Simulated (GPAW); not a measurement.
# The basis that the transmission of a Ru chain with two Na atoms in line needs, part 2 of 2

Wanted: the zero-bias transmission of a Ru chain with two Na atoms in line on a ladder of levels, with run times.

GPAW 26.7.0; GPAW LCAO, PAW setups; Landauer transmission from Green's functions with principal layers (ASE), zero bias.

So far, transmission at the Fermi level (one spin): step 2 (double-zeta polarised basis, PBE, GPAW) 0.905; step 3 (basis szp(dzp), PBE, GPAW) 0.919; step 4 (basis sz(dzp), PBE, GPAW) 0.925; step 5 (revPBE) 0.912.

### Step 8. Grid spacing 0.16, mixing 0.02, mixing history 5

The real-space grid carries density and potential; a coarse one breaks translation symmetry along the lead and scatters electrons that should pass. Mixing changes the road to self-consistency, not its end. The mixing history changes the road to self-consistency, not its end. The SCF mesh sets the Fermi level of the repeated cell.

This step: GPAW LCAO, PAW setups; Landauer transmission from Green's functions with principal layers (ASE), zero bias (GPAW 26.7.0).

File run.py:

```python
import json
import numpy as np
from ase import Atoms
from ase.transport.calculators import TransportCalculator
from gpaw import GPAW, FermiDirac
from gpaw.lcao.tools import get_lcao_hamiltonian
from scipy.linalg import eigh

# The junction with lead layers at both ends, along the third cell vector
device = Atoms(
    ['Ru', 'Ru', 'Ru', 'Ru', 'Ru', 'Ru', 'Ru', 'Na', 'Na', 'Ru', 'Ru', 'Ru', 'Ru', 'Ru', 'Ru', 'Ru'],
    positions=[
        [4.50000, 4.50000, 1.12500],
        [4.50000, 4.50000, 3.37500],
        [4.50000, 4.50000, 5.62500],
        [4.50000, 4.50000, 7.87500],
        [4.50000, 4.50000, 10.12500],
        [4.50000, 4.50000, 12.37500],
        [4.50000, 4.50000, 14.62500],
        [4.50000, 4.50000, 17.28570],
        [4.50000, 4.50000, 20.58570],
        [4.50000, 4.50000, 23.24640],
        [4.50000, 4.50000, 25.49640],
        [4.50000, 4.50000, 27.74640],
        [4.50000, 4.50000, 29.99640],
        [4.50000, 4.50000, 32.24640],
        [4.50000, 4.50000, 34.49640],
        [4.50000, 4.50000, 36.74640]],
    cell=[[9.0, 0.0, 0.0], [0.0, 9.0, 0.0], [0.0, 0.0, 37.8714]],
    pbc=True)

# One principal layer of the lead: the first 5 atoms of the device
lead = Atoms(
    ['Ru', 'Ru', 'Ru', 'Ru', 'Ru'],
    positions=[
        [4.50000, 4.50000, 1.12500],
        [4.50000, 4.50000, 3.37500],
        [4.50000, 4.50000, 5.62500],
        [4.50000, 4.50000, 7.87500],
        [4.50000, 4.50000, 10.12500]],
    cell=[[9.0, 0.0, 0.0], [0.0, 9.0, 0.0], [0.0, 0.0, 11.25]],
    pbc=True)

settings = dict(mode='lcao', basis='dzp', xc='PBE', h=0.16,
                occupations=FermiDirac(0.1), maxiter=250,
                mixer=dict(beta=0.02, nmaxold=5, weight=100.0),
                convergence=dict(density=0.0001))
energies = np.arange(-3, 3 + 1e-9, 0.075)
eta = 0.0001
n1, n2 = 1, 1
# k and -k transmit alike, so half of the mesh across the current serves
mesh = [(i, j) for i in range(n1) for j in range(n2) if (i, j) <= (-i % n1, -j % n2)]
weights = np.array([1 if (i, j) == (-i % n1, -j % n2) else 2 for i, j in mesh]) / (n1 * n2)

# [... helper functions left out ...]
fermi_lead = ground_state(lead, (1, 1, 10), 'lead.txt')
fermi_device = ground_state(device, (1, 1, 6), 'device.txt')
# [... loop over the mesh left out, but for ...]
        # Shift the lead onto the potential of the device's first layer
        shift = ((H[:, 0, 0] - H0[:, 0, 0]) / S0[0, 0]).real.mean()
# [...]
kT = 8.617333e-5 * 77
bias = [0.1, 0.2, 0.5, 1.0, 1.5, 2.0]
# [... integrals and printing left out ...]
```

The run is started by

```sh
OMP_NUM_THREADS=1 OPENBLAS_NUM_THREADS=1 python run.py
```

What it wrote:

```text
basis functions: device 440, principal layer 145
Fermi level: lead -3.4330 eV, device -3.2350 eV; lead shifted by 0.0291 eV
largest coupling past the next layer 2.00e-05 eV, largest misfit of the first layer 0.094 eV
  E-E_F (eV)   T (one spin)  channels
    -3.000    4.4961e-05    3.0000
    -2.925    5.0703e-05    3.0000
    -2.850    5.7780e-05    3.0000
    -2.775    6.6413e-05    3.0000
    -2.700    7.9717e-05    3.0000
    -2.625    9.0100e-05    3.0000
    -2.550    1.0574e-04    3.0000
    -2.475    1.2474e-04    3.0000
    -2.400    1.4826e-04    3.0000
    -2.325    1.7689e-04    3.0000
    -2.250    2.1221e-04    3.0000
    -2.175    2.5600e-04    3.0000
    -2.100    3.1074e-04    3.0000
    -2.025    3.7983e-04    3.0000
    -1.950    4.6804e-04    3.0000
    -1.875    5.8233e-04    3.0000
[...]
2.475    7.7971e-01    1.0000
     2.550    7.8133e-01    1.0000
     2.625    1.3252e+00    3.0000
     2.700    2.0571e+00    3.0000
     2.775    2.3132e+00    3.0000
     2.850    2.5278e+00    3.0000
     2.925    2.6792e+00    3.0000
     3.000    2.7589e+00    3.0000
conductance at 77 K: 0.90446 G0 a cell; thermopower -1.422 uV/K
current from the zero-bias T(E) at 0.1 V: 6.9902 uA
current from the zero-bias T(E) at 0.2 V: 13.92 uA
current from the zero-bias T(E) at 0.5 V: 33.83 uA
current from the zero-bias T(E) at 1.0 V: 63.064 uA
current from the zero-bias T(E) at 1.5 V: 87.434 uA
current from the zero-bias T(E) at 2.0 V: 107.45 uA
```

Wall time 23 min (1 thread of Arm Neoverse N1, shared host); peak memory 2.6 GiB.

Numbers from this step:

- conductance: 0.9045 G₀
- largest coupling past the next principal layer: 2.00e-5 eV
- largest misfit of the first principal layer: 0.09412 eV
- shift that aligns the lead: 0.02915 eV
- transmission at the Fermi level (one spin): 0.9057

One spin. Transmission, zone mean against energy, zero at the Fermi level:

```csv
energy (eV),"transmission, zone mean"
-3.00,4.5e-5
-2.77,6.6e-5
-2.55,1.1e-4
-2.40,1.5e-4
-2.17,2.6e-4
-1.95,4.7e-4
-1.73,9.4e-4
-1.57,0.00163
-1.35,0.00562
-1.12,0.0543
-0.90,0.140
-0.75,0.212
-0.53,0.378
-0.30,0.591
-0.07,0.846
0.00,0.906
0.07,0.947
0.30,0.997
0.38,0.998
0.53,0.982
0.75,0.921
0.90,0.871
1.12,0.810
1.35,0.778
1.57,0.774
1.73,0.776
1.95,0.789
2.17,0.774
2.40,0.778
2.55,0.781
2.77,2.31
3.00,2.76
```

Crossings of the lead's bands, unfolded to its shortest repeat. Table of open channels, zone mean by energy, zero at the Fermi level:

energy (eV), open channels, zone mean and a bar from the least value:
```
    -3.00       3.00 ############
    -2.85       3.00 ############
    -2.70       3.00 ############
    -2.55       3.00 ############
    -2.33       3.00 ############
    -2.17       3.00 ############
    -2.02       3.00 ############
    -1.88       3.00 ############
    -1.73       3.00 ############
    -1.57       3.00 ############
    -1.35       3.00 ############
    -1.20       4.00 ##################
    -1.05       6.00 ##############################
    -0.90       6.00 ##############################
    -0.75       6.00 ##############################
    -0.60       6.00 ##############################
    -0.38       6.00 ##############################
    -0.23       6.00 ##############################
    -0.07       6.00 ##############################
     0.00       6.00 ##############################
     0.07       6.00 ##############################
     0.23       6.00 ##############################
     0.38       4.00 ##################
     0.60       4.00 ##################
     0.75       4.00 ##################
     0.90       4.00 ##################
     1.05       4.00 ##################
     1.20       4.00 ##################
     1.35       4.00 ##################
     1.57       4.00 ##################
     1.73       3.00 ############
     1.88       3.00 ############
     2.02       3.00 ############
     2.17       1.00 
     2.33       1.00 
     2.55       1.00 
     2.70       3.00 ############
     2.85       3.00 ############
     3.00       3.00 ############
```

Not self-consistent under bias; the bias window is split evenly. The current through one cell, from the zero-bias transmission by bias:

```csv
bias (V),"current through one cell, from the zero-bias transmission (μA)"
0.100,6.99
0.200,13.9
0.500,33.8
1.000,63.1
1.500,87.4
2.000,107
```

Table of transmission of the three most open eigenchannels by energy, zero at the Fermi level:

```csv
energy (eV),channel 1,channel 2,channel 3
-3.00,3.2e-5,4.7e-6,4.2e-6
-2.77,5.4e-5,4.3e-6,3.8e-6
-2.55,9.4e-5,3.9e-6,3.9e-6
-2.40,1.4e-4,4.1e-6,4.1e-6
-2.17,2.4e-4,4.4e-6,4.4e-6
-1.95,4.6e-4,4.6e-6,4.6e-6
-1.73,9.2e-4,4.6e-6,4.6e-6
-1.57,0.00162,4.4e-6,4.4e-6
-1.35,0.00561,3.8e-6,3.8e-6
-1.12,0.0512,0.00309,3.1e-6
-0.90,0.14,2.3e-5,2.1e-6
-0.75,0.212,1.4e-6,1.4e-6
-0.53,0.378,1.5e-6,3.0e-7
-0.30,0.591,6.9e-7,6.9e-7
-0.07,0.846,5.7e-6,5.7e-6
0.00,0.906,9.6e-6,9.6e-6
0.07,0.947,1.5e-5,1.5e-5
0.30,0.997,4.4e-5,4.4e-5
0.53,0.982,1.0e-4,1.0e-4
0.75,0.921,2.2e-4,2.2e-4
0.90,0.871,3.7e-4,3.7e-4
1.12,0.808,8.2e-4,8.2e-4
1.35,0.774,0.00185,0.00185
1.57,0.766,0.00405,0.00405
1.73,0.763,0.00640,0.00640
1.95,0.769,0.0103,0.0103
2.17,0.774,4.9e-7,6.0e-8
2.40,0.778,3.9e-7,2.0e-8
2.55,0.781,4.2e-7,4.2e-7
2.77,0.787,0.763,0.763
3.00,0.983,0.983,0.792
```

The conductance equals that of the dzp run to 0.2 %.

### Step 9. Another change of settings

A last run, with other settings again.

run.py, as its differences from that of step 8:

```diff
@@ -43,5 +43,5 @@
 
-settings = dict(mode='lcao', basis='dzp', xc='PBE', h=0.16,
-                occupations=FermiDirac(0.1), maxiter=250,
-                mixer=dict(beta=0.02, nmaxold=5, weight=100.0),
+settings = dict(mode='lcao', basis='dzp', xc='PBE', h=0.2,
+                occupations=FermiDirac(0.1), maxiter=100,
+                mixer=dict(beta=0.9, nmaxold=1, weight=1.0),
                 convergence=dict(density=0.0001))
@@ -56,3 +56,3 @@
 fermi_lead = ground_state(lead, (1, 1, 10), 'lead.txt')
-fermi_device = ground_state(device, (1, 1, 6), 'device.txt')
+fermi_device = ground_state(device, (1, 1, 2), 'device.txt')
 # [... loop over the mesh left out, but for ...]
```

What it wrote:

```text
gpaw.KohnShamConvergenceError
```

Wall time 8 min (1 thread); peak memory 0.42 GiB.

The run stopped without converging, so none of its numbers is a property of the system.

The fault put into the input: mixing far too strong, under a cap of 100 iterations, which ended the run (beta = 0.9, nmaxold = 1 and weight = 1.0).

### Step 10. Summary of results

```
conductance                                        : 0.904 G₀
transmission at the Fermi level, mean of the spins : 0.905
thermopower                                        : about 0 (under 1.5 μV/K)
open channels of the lead there                    : 6
```

**Reading.** In the dzp basis the junction conducts 0.904 G₀ at 77 K, with T = 0.905 a spin at the Fermi level; the sz basis reaches that conductance within 10 %. The scatterer reflects about 85 % of the incoming channels at the Fermi level. At the Fermi level one eigenchannel carries the current (0.90). Measured against the first run (dzp), the nearest curve is that of dzp-revPBE (r.m.s. 0.036) and the farthest that of sz (0.29). Over the compared runs wall time goes from 209 s (sz) to 426 s (dzp), on a shared host. The geometry was built from estimated bond lengths and not relaxed, so the numbers describe this model structure. The run had no spin polarisation, so a magnetic state, which chains and small molecules with open shells often have, wasn't tested. An evenly spaced straight chain is an idealisation: free chains tend to dimerise, zigzag or, where a band edge lies near the Fermi level, turn magnetic. The currents use the zero-bias T(E) throughout, which holds only while the bias is small against the distance to the nearest feature. The energy step is wider than the thermal energy, so the conductance and thermopower rest on interpolation of T(E).

[Logs are printed without paths, hosts, clocks, repeated set-up lines and the standing remarks that a program may print on its own settings, such as how far it seeks lower states.]

[Hosts, paths, dates, database ids (printed as entryN), source tags and the programs' standing remarks are cut or masked in the printed files.]
